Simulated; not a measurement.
# Simulated STM of Ir(110)-(3x1)-C, longbridge site, part 2 of 3

Wanted: filled- and empty-state images of Ir(110)-(3x1)-C, longbridge site.

Plane-wave DFT, r2SCAN, built-in PAW (the session's first sound run).

So far. Step 2 (Relaxation): The work function of the upper face is 5.22 eV.

## 3. Band densities for the images

This step: plane-wave DFT, r2SCAN, built-in PAW; Tersoff-Hamann images.

In the Tersoff-Hamann model the current follows the density of the states between the Fermi level and the bias, at the tip's place. That density is a faint tail, so the mesh is dense, empty bands are added and converged tightly, and narrow windows give the spectrum.

input.yaml reads:

```yaml
crystal:
  lattice:
    - [3.84, 0.0, 0.0]
    - [0.0, 8.1458701193, 0.0]
    - [0.0, 0.0, 23.5309691016]
  atoms:
    - { symbol: Ir, position: [0.0, 0.0, 0.3612260916] }
    - { symbol: Ir, position: [0.0, 0.33333333, 0.3612260916] }
    - { symbol: Ir, position: [0.0, 0.66666667, 0.3612260916] }
    - { symbol: Ir, position: [0.5, 0.16666667, 0.4189221862] }
    - { symbol: Ir, position: [0.5, 0.5, 0.4189221862] }
    - { symbol: Ir, position: [0.5, 0.83333333, 0.4189221862] }
    - { symbol: Ir, position: [0.0, 0.0, 0.4719054524] }
    - { symbol: Ir, position: [0.0, 0.3329664314, 0.4733277217] }
    - { symbol: Ir, position: [0.0, 0.6670335686, 0.4733277217] }
    - { symbol: Ir, position: [0.5, 0.1692617728, 0.5357493581] }
    - { symbol: Ir, position: [0.5, 0.5, 0.5371345729] }
    - { symbol: Ir, position: [0.5, 0.8307382272, 0.5357493581] }
    - { symbol: Ir, position: [0.0, 0.0, 0.5885793858] }
    - { symbol: Ir, position: [0.0, 0.3412807623, 0.5850039237] }
    - { symbol: Ir, position: [0.0, 0.6587192377, 0.5850039237] }
    - { symbol: C, position: [0.5, 0.0, 0.6052524348] }
kpoints:
  mp_grid: { grid: [16, 8, 1] }
hamiltonian:
  xc: r2scan
scf:
  occupations: { method: fermi_dirac, width: 0.05 }
  convergence: { dr2_threshold: 1.0e-09 }
  n_extra_bands: 31
efield:
  axis: 3
  dipole_correction: true
  ramp_position: 0.97
  ramp_width: 0.06
output:
  band_densities:
    - { e_range: [-0.2, 0] }
    - { e_range: [-0.7, 0] }
    - { e_range: [-1.5, 0] }
    - { e_range: [0, 0.2] }
    - { e_range: [0, 0.7] }
    - { e_range: [0, 1.5] }
    - { e_range: [-2.0, -1.8] }
    - { e_range: [-1.8, -1.6] }
    - { e_range: [-1.6, -1.4] }
    - { e_range: [-1.4, -1.2] }
    - { e_range: [-1.2, -1.0] }
    - { e_range: [-1.0, -0.8] }
    - { e_range: [-0.8, -0.6] }
    - { e_range: [-0.6, -0.4] }
    - { e_range: [-0.4, -0.2] }
    - { e_range: [0.2, 0.4] }
    - { e_range: [0.4, 0.6] }
    - { e_range: [0.6, 0.8] }
    - { e_range: [0.8, 1.0] }
    - { e_range: [1.0, 1.2] }
    - { e_range: [1.2, 1.4] }
    - { e_range: [1.4, 1.6] }
    - { e_range: [1.6, 1.8] }
    - { e_range: [1.8, 2.0] }
  band_residual_tolerance: 0.0001
  dos: { projected: true, e_range: [-5, 4] }
  write_potential: true
  write_density: true
  volumetric_format: npy
```

Launch:

```console
dft run input.yaml --threads 4 --pin off --max-ram 12288MiB --backend cpu --events-out ev --progress --plain --runs-dir out
```

Numbers of over 12 decimals in the logs are rounded to 6 here.

The log of the run:

```text
[...]
Crystal: 16 atoms, lattice volume = 736.052 Å³
Basis set: ecut = 500 eV, 18643 PW (Γ), exchange–correlation on 120×240×720 points (64 copies of the dense FFT grid, shifted against one another)
Bands: 161, of which v1, the nominal top of the filled ones, is band 130 counted from 1 (129 counted from 0)
Symmetry: 4 space group operations
[...]
k-points: 45 of 128
[...]
SCF iter   1: F=—  HF=-179469.119628 eV  |F-HF|=—  |Δ(HF+E_count)|=         —  Δρ=8.43e-3  dr2=3.93e-1  dr2_τ=6.11e-1  ethr=1.77e-3  p=-0.042 e·Å  D=-1.02e-2 V/Å  ΔV_dip=0.24 eV  dr2_dipole=4.47e-3  V_vac-E_F(+/−)=5.29/5.05 eV  ⟨swp⟩=8.0  Hψ=31168  notcnv=0  defer=318
[...]
SCF iter  14: F=-179469.519955 eV  HF=-179469.519955 eV  |F-HF|=1.14e-9  |Δ(HF+E_count)|=   1.02e-9  Δρ=1.47e-7  dr2=7.27e-10  dr2_τ=2.88e-11  ethr=1.00e-12  p=-0.064 e·Å  D=-1.58e-2 V/Å  ΔV_dip=0.37 eV  dr2_dipole=4.17e-11  V_vac-E_F(+/−)=5.22/4.85 eV  ⟨swp⟩=8.6  Hψ=18591  notcnv=0
SCF 1 converged in 14 iterations: F = -179469.519955 eV  dr2 = 7.27e-10
[...]
SCF converged after 14 iterations
[...]
Free energy (F): -179469.519955 eV
[...]
Internal energy: -179469.368252 eV  (E = F + TS)
E sigma→0 (E₀):  -179469.444104 eV
Entropy (-TS):   -0.151703 eV (-9.481 meV/atom)
Fermi energy:    3.901140 eV
Dipole field:    D = -0.015777 V/Å  (p = -0.064176 e·Å, saw-weighted, corrected)
Work function:   Φ+ = 5.2199 eV   Φ− = 4.8486 eV
[...]
--- Band table (eV; the first three rows and the last of 45) ---
  k-point 0: bands = [... 126 lower, 3.5598, 3.8927, 3.8947, 3.9870, 4.0174, 4.2093, 4.2262, 4.2872, ... 27 higher]
  k-point 1: bands = [... 126 lower, 3.7148, 3.7747, 3.7748, 3.9205, 4.0047, 4.0410, 4.2579, 4.3848, ... 27 higher]
  k-point 2: bands = [... 126 lower, 3.6881, 3.7730, 3.8009, 3.9965, 4.0032, 4.1253, 4.2880, 4.4978, ... 27 higher]
  k-point 44: bands = [... 126 lower, 3.5779, 3.5987, 3.7869, 3.9370, 3.9905, 4.2248, 4.2935, 4.3944, ... 27 higher]
--- Band densities, each state counted as filled ---
  window                                       electrons  max residual (eV)  cut levels
  e_range: [-0.2, 0]                            3.796875             2.3e-6           0
  e_range: [-0.7, 0]                           12.687500             2.3e-6           0
  e_range: [-1.5, 0]                           26.218750             2.3e-6           0
  e_range: [0, 0.2]                             3.921875             1.1e-5           0
  e_range: [0, 0.7]                            13.000000             5.0e-5           0
  e_range: [0, 1.5]                            25.734375             5.0e-5           0
  e_range: [-2, -1.8]                           3.765625             1.5e-6           0
  e_range: [-1.8, -1.6]                         3.218750             1.1e-6           0
  e_range: [-1.6, -1.4]                         3.531250             1.2e-6           0
  e_range: [-1.4, -1.2]                         3.828125             2.2e-6           0
  e_range: [-1.2, -1]                           3.093750             2.0e-6           0
  e_range: [-1, -0.8]                           3.468750             2.2e-6           0
  e_range: [-0.8, -0.6]                         3.250000             1.5e-6           0
  e_range: [-0.6, -0.4]                         3.156250             1.9e-6           0
  e_range: [-0.4, -0.2]                         4.140625             2.2e-6           0
  e_range: [0.2, 0.4]                           3.328125             9.2e-6           0
  e_range: [0.4, 0.6]                           3.687500             5.0e-5           0
  e_range: [0.6, 0.8]                           4.093750             4.7e-5           0
  e_range: [0.8, 1]                             4.296875             4.2e-5           0
  e_range: [1, 1.2]                             3.640625             3.8e-5           0
  e_range: [1.2, 1.4]                           1.671875             3.0e-5           0
  e_range: [1.4, 1.6]                           1.703125             2.1e-5           0
  e_range: [1.6, 1.8]                           1.437500             1.8e-5           0
  e_range: [1.8, 2]                             0.625000             1.6e-5           0
```

Wall time 5.1 min (4 threads of AMD EPYC 9R14 (Zen 4), shared host); peak memory 8.7 GiB; 20 min of CPU time.

Numbers from this step:

* energy at zero smearing: -179469.4441 eV
* work function, upper face: 5.220 eV
* work function, lower face: 4.849 eV
* dipole along the normal: -0.06418 e·Å
* decay constant at -0.2 V: 1.283 Å⁻¹
* decay constant at -0.7 V: 1.313 Å⁻¹
* decay constant at -1.5 V: 1.339 Å⁻¹
* decay constant at +0.2 V: 1.256 Å⁻¹
* decay constant at +0.7 V: 1.214 Å⁻¹
* decay constant at +1.5 V: 1.210 Å⁻¹
* step between the vacuum levels: 0.3712 eV

Tip height over the top atom over a1 and a2. Constant current at the density 9.658e-05 e/Å^3, sample bias +0.7 V.

Values in Å, 12 rows by 16 columns, each cell a mean:
```
2.89 2.87 2.83 2.77 2.70 2.61 2.54 2.48 2.47 2.50 2.57 2.65 2.74 2.80 2.85 2.88
2.90 2.89 2.85 2.79 2.71 2.62 2.54 2.47 2.45 2.50 2.58 2.67 2.75 2.82 2.87 2.90
3.06 3.04 3.01 2.96 2.90 2.82 2.75 2.70 2.68 2.72 2.78 2.86 2.93 2.99 3.03 3.05
3.20 3.19 3.16 3.12 3.07 3.01 2.95 2.90 2.89 2.92 2.97 3.03 3.09 3.14 3.18 3.20
3.28 3.27 3.25 3.21 3.16 3.10 3.05 3.01 3.00 3.03 3.07 3.13 3.18 3.23 3.26 3.28
3.30 3.29 3.27 3.23 3.18 3.13 3.08 3.05 3.04 3.06 3.10 3.15 3.21 3.25 3.28 3.30
3.30 3.29 3.26 3.22 3.18 3.12 3.07 3.04 3.03 3.05 3.10 3.15 3.20 3.24 3.28 3.29
3.26 3.25 3.22 3.18 3.13 3.08 3.02 2.98 2.97 3.00 3.05 3.10 3.16 3.20 3.24 3.26
3.15 3.14 3.11 3.06 3.01 2.94 2.88 2.83 2.82 2.85 2.91 2.97 3.03 3.09 3.12 3.15
2.99 2.97 2.94 2.88 2.81 2.73 2.65 2.59 2.57 2.61 2.69 2.77 2.85 2.91 2.96 2.98
2.88 2.87 2.83 2.77 2.69 2.60 2.51 2.45 2.44 2.48 2.55 2.64 2.73 2.80 2.85 2.88
2.90 2.88 2.84 2.78 2.71 2.63 2.56 2.51 2.50 2.52 2.59 2.67 2.75 2.81 2.86 2.89
```
Columns: a1 from 0 to 0.967; rows upwards: a2 from 0 to 0.967.

Tip height over the top atom over a1 and a2. Constant current at the density 8.767e-08 e/Å^3, sample bias -0.2 V.

Ten even steps from '_' (4.88 Å) to '@' (5.07 Å), each cell a mean:
```
++++======------::......______________......::------======++
++++========----::::......__________......::::----========++
++++++++======----::::::..............::::::----======++++++
++++++++++++======------::::::::::::::------======++++++++++
**********++++++++==========------==========++++++++********
##########**********++++++++++++++++++++++**********########
%%%%%%%%################**************################%%%%%%
%%%%%%%%%%%%%%%%%%%%%%##################%%%%%%%%%%%%%%%%%%%%
@@@@@@@@@@@@@@@@%%%%%%%%%%%%%%%%%%%%%%%%%%%%%%@@@@@@@@@@@@@@
@@@@@@@@@@@@@@@@@@@@@@@@@@%%%%%%%%%%@@@@@@@@@@@@@@@@@@@@@@@@
@@@@@@@@@@@@@@@@@@@@@@@@@@@@@@@@@@@@@@@@@@@@@@@@@@@@@@@@@@@@
@@@@@@@@@@@@@@@@@@@@@@@@@@@@%%%%%%@@@@@@@@@@@@@@@@@@@@@@@@@@
@@@@@@@@@@@@@@@@@@%%%%%%%%%%%%%%%%%%%%%%%%%%@@@@@@@@@@@@@@@@
@@@@@@@@%%%%%%%%%%%%%%%%%%%%######%%%%%%%%%%%%%%%%%%%%@@@@@@
%%%%%%%%%%%%################******################%%%%%%%%%%
##############**********++++++++++++++**********############
************++++++++======================++++++++**********
**++++++++++++======--------::::::--------======++++++++++++
++++++++======------::::::..........::::::------======++++++
++++++======----::::......__________......::::----======++++
++++======------::::....______________....::::------======++
++========----::::....__________________....::::----========
```
Columns: a1 from 0 to 0.967; rows upwards: a2 from 0 to 0.967.

Tip height over the top atom over a1 and a2. Constant current at the density 5.603e-05 e/Å^3, sample bias -0.7 V.

Ten even steps from '0' (2.77 Å) to '9' (3.20 Å), each cell a mean:
```
999998888777666666677788889999
888888777666655555666677788888
777777666555444444455566677777
666665554443333333334445556666
555555444333222222233344455555
555554444333222222233344445555
555554444333222222233344445555
555554444332222222223344445555
555544443322111111122334444555
555444433221100000112233444455
555444332211000000011223344455
555444433221100000112233444455
555544433322111111122333444555
555554443332221112223334445555
555554444333222222233344445555
555554444333222222233344445555
555555444333222222233344455555
666655554433332223333445555666
777766665544443334444556666777
888887776665555555556667778888
999998887776666666667778889999
999999888777776667777788899999
```
Columns: a1 from 0 to 0.967; rows upwards: a2 from 0 to 0.967.

Tip height over the top atom over a1 and a2. Constant current at the density 4.384e-07 e/Å^3, sample bias -1.5 V.

Values in Å, 12 rows by 16 columns, each cell a mean:
```
5.09 5.08 5.07 5.06 5.04 5.02 5.01 5.00 4.99 5.00 5.01 5.03 5.05 5.07 5.08 5.09
5.06 5.05 5.04 5.03 5.01 4.99 4.98 4.97 4.97 4.97 4.99 5.00 5.02 5.04 5.05 5.05
5.02 5.02 5.01 5.00 4.98 4.97 4.96 4.95 4.95 4.95 4.96 4.97 4.99 5.00 5.01 5.02
5.01 5.01 5.00 4.99 4.97 4.96 4.95 4.94 4.94 4.95 4.95 4.97 4.98 4.99 5.00 5.01
5.01 5.01 5.00 4.99 4.97 4.96 4.95 4.94 4.94 4.94 4.95 4.97 4.98 4.99 5.00 5.01
5.01 5.01 5.00 4.99 4.97 4.96 4.95 4.94 4.94 4.94 4.95 4.97 4.98 4.99 5.00 5.01
5.01 5.01 5.00 4.99 4.97 4.96 4.95 4.94 4.94 4.94 4.95 4.97 4.98 4.99 5.00 5.01
5.01 5.00 5.00 4.99 4.97 4.96 4.95 4.94 4.94 4.94 4.95 4.97 4.98 4.99 5.00 5.01
5.01 5.01 5.00 4.99 4.98 4.96 4.95 4.94 4.94 4.95 4.96 4.97 4.98 4.99 5.00 5.01
5.03 5.03 5.02 5.01 4.99 4.98 4.96 4.95 4.95 4.96 4.97 4.98 5.00 5.01 5.02 5.03
5.07 5.07 5.06 5.04 5.02 5.01 4.99 4.98 4.98 4.99 5.00 5.01 5.03 5.05 5.06 5.07
5.10 5.09 5.08 5.06 5.05 5.03 5.01 5.00 5.00 5.01 5.02 5.04 5.06 5.07 5.09 5.09
```
Columns: a1 from 0 to 0.967; rows upwards: a2 from 0 to 0.967.

Density over a1 and a2. Constant height 5 Å over the top atom, sample bias -1.5 V.

Ten even steps from '_' (3.72 × 1e-7 e/Å³) to '@' (5.75 × 1e-7 e/Å³), each cell a mean:
```
@@@@@@@@%%####****++====--------------====++****####%%@@@@@@
%%%%%%%%####**++++====----::::::::::----====++++**####%%%%%%
####******++++====----::::..........::::----====++++******##
++++++++======----::::......______......::::----======++++++
========------::::......______________......::::------======
------------::::......__________________......::::----------
----------::::::......__________________......::::::--------
----------::::::......__________________......::::::--------
----------::::::......__________________......::::::--------
----------::::::......__________________......::::::--------
----------::::::......__________________......::::::--------
----------::::::......__________________......::::::--------
----------::::::......__________________......::::::--------
----------::::::......__________________......::::::--------
----------::::::......__________________......::::::--------
----------::::::......__________________......::::::--------
========------::::......______________......::::------======
++++++======----::::........______........::::----======++++
********++++====----::::..............::::----====++++******
%%%%%%####****++====----::::::::::::::----====++****####%%%%
@@@@@@%%%%####**++++====--------------====++++**####%%%%@@@@
@@@@@@@@%%%%##****++====--------------====++****##%%%%@@@@@@
```
Columns: a1 from 0 to 0.967; rows upwards: a2 from 0 to 0.967.

The local density of states 4 A over the top atom by energy, zero at the Fermi level; values in e/(Å³ eV):

```csv
energy (eV),mean over the cell,over C (atom 16),over Ir (atom 13)
-1.90,2.0e-6,2.7e-6,3.2e-6
-1.70,2.8e-6,3.8e-6,5.1e-6
-1.50,3.2e-6,3.2e-6,5.2e-6
-1.30,2.0e-6,2.0e-6,3.8e-6
-1.10,2.9e-6,2.2e-6,3.8e-6
-0.90,3.4e-6,2.1e-6,3.9e-6
-0.70,3.4e-6,2.4e-6,7.7e-6
-0.50,4.3e-6,5.4e-6,8.3e-6
-0.30,8.6e-6,1.2e-5,1.2e-5
-0.10,5.7e-6,4.0e-6,5.7e-6
0.10,6.7e-6,4.0e-6,6.4e-6
0.30,8.0e-6,4.1e-6,1.0e-5
0.50,1.5e-5,2.2e-6,5.3e-6
0.70,2.0e-5,2.1e-6,3.5e-6
0.90,6.8e-6,2.6e-6,3.3e-6
1.10,7.6e-6,6.5e-6,7.3e-6
1.30,4.6e-6,5.9e-6,4.9e-6
1.50,7.4e-6,1.3e-5,1.0e-5
1.70,1.1e-5,1.4e-5,1.0e-5
1.90,8.6e-6,6.8e-6,8.3e-6
```

States from 0 to 0.7 eV. Table of planar mean of the window's density by height over the top atom:

```csv
height over the top atom (Å),planar mean of the window's density (e/Å³)
1.50,0.00325
1.75,0.00185
2.00,0.00104
2.25,5.8e-4
2.50,3.2e-4
2.75,1.8e-4
3.00,9.7e-5
3.25,5.3e-5
3.50,2.9e-5
3.75,1.6e-5
4.00,8.5e-6
4.25,4.6e-6
4.50,2.5e-6
4.75,1.4e-6
5.00,7.6e-7
5.25,4.1e-7
5.50,2.3e-7
5.75,1.2e-7
6.00,6.9e-8
6.25,3.8e-8
6.50,2.1e-8
6.75,1.2e-8
7.00,6.7e-9
7.25,3.9e-9
```

Projected DOS per atom over height of the atomic layer and energy from the Fermi level. Layers: Ir3 Ir3 Ir3 Ir3 Ir3 C from below.

Values in states/eV, 22 rows by 6 columns, each cell a mean:
```
0.15 0.18 0.18 0.20 0.26 0.38
0.18 0.19 0.20 0.23 0.34 0.65
0.24 0.31 0.20 0.30 0.27 0.64
0.25 0.29 0.20 0.28 0.26 0.53
0.25 0.30 0.25 0.37 0.29 0.71
0.28 0.33 0.26 0.39 0.28 0.49
0.62 0.64 0.79 0.68 0.65 0.50
1.40 1.36 1.46 1.13 1.15 0.28
1.42 1.10 1.24 0.94 1.19 0.17
1.58 1.23 0.85 1.03 1.27 0.17
1.68 1.20 0.77 1.07 1.42 0.31
1.49 0.87 0.78 0.92 1.10 0.19
1.70 0.99 1.10 0.82 1.03 0.19
1.58 0.98 1.04 0.87 1.23 0.26
1.60 0.85 0.94 0.84 1.28 0.25
1.80 0.70 0.87 0.71 1.53 0.43
1.26 0.95 0.75 0.97 1.15 0.30
1.72 1.29 1.25 1.34 1.19 0.26
1.79 1.59 1.74 1.43 1.45 0.46
1.25 1.21 1.16 1.12 1.12 0.68
0.88 1.12 0.96 1.06 1.12 0.55
1.16 1.55 0.90 1.25 1.16 0.39
```
Columns: height of the atomic layer (Å) from 8.5 to 14.2 (not evenly spaced); rows upwards: energy from the Fermi level (eV) from -4.97 to 3.92.

Band density in the cb plane at fractional x = 0.500, with atoms of Ir and C within 0.2 Å of it.

Ten steps, logarithmic in the rise over the least value, from '0' (0.00 Å⁻³) to '9' (0.16 Å⁻³), each cell a mean:
```
00011111234432012343234442100000000000000000
00001112467764124675433321000000000000000000
00000013688886236777642110000000000000000000
00000014788886237777752100000000000000000000
00001113688885225777642100000000000000000000
00011112466654113566421111000000000000000000
00011111233332111344211111000000000000000000
00111111123321011233211111000000000000000000
00011111356653124555431111000000000000000000
00011113677775247877752110000000000000000000
00011114788886359989973100000000000000000000
00011113688886358978863100000000000000000000
00011112467764235666642111000000000000000000
00011111234432112344321111000000000000000000
00011111123221001233211111000000000000000000
00011112345543112455321111000000000000000000
00011113577775224677531110000000000000000000
00000114788886236777742100000000000000000000
00000014788886236777742100000000000000000000
00000013577775225776542211000000000000000000
00001111355553113554333332100000000000000000
00011111123321011222134442100000000000000000
```
Columns run along c (16.0 Å, from fractional 0.26 to 0.94 of the cell), rows up along b (8.1 Å). Atoms in or near the plane, at fractional coordinates: Ir at (0.42, 0.17), Ir at (0.42, 0.50), Ir at (0.42, 0.83), Ir at (0.54, 0.17), Ir at (0.54, 0.50), Ir at (0.54, 0.83), C at (0.61, 0.00).

(Continued in part 3 of 3.)

[Logs are printed without paths, hosts, clocks, repeated set-up lines and the standing remarks that a program may print on its own settings, such as how far it seeks lower states.]

[Hosts, paths, dates, database ids (printed as entryN), source tags and the programs' standing remarks are cut or masked in the printed files.]
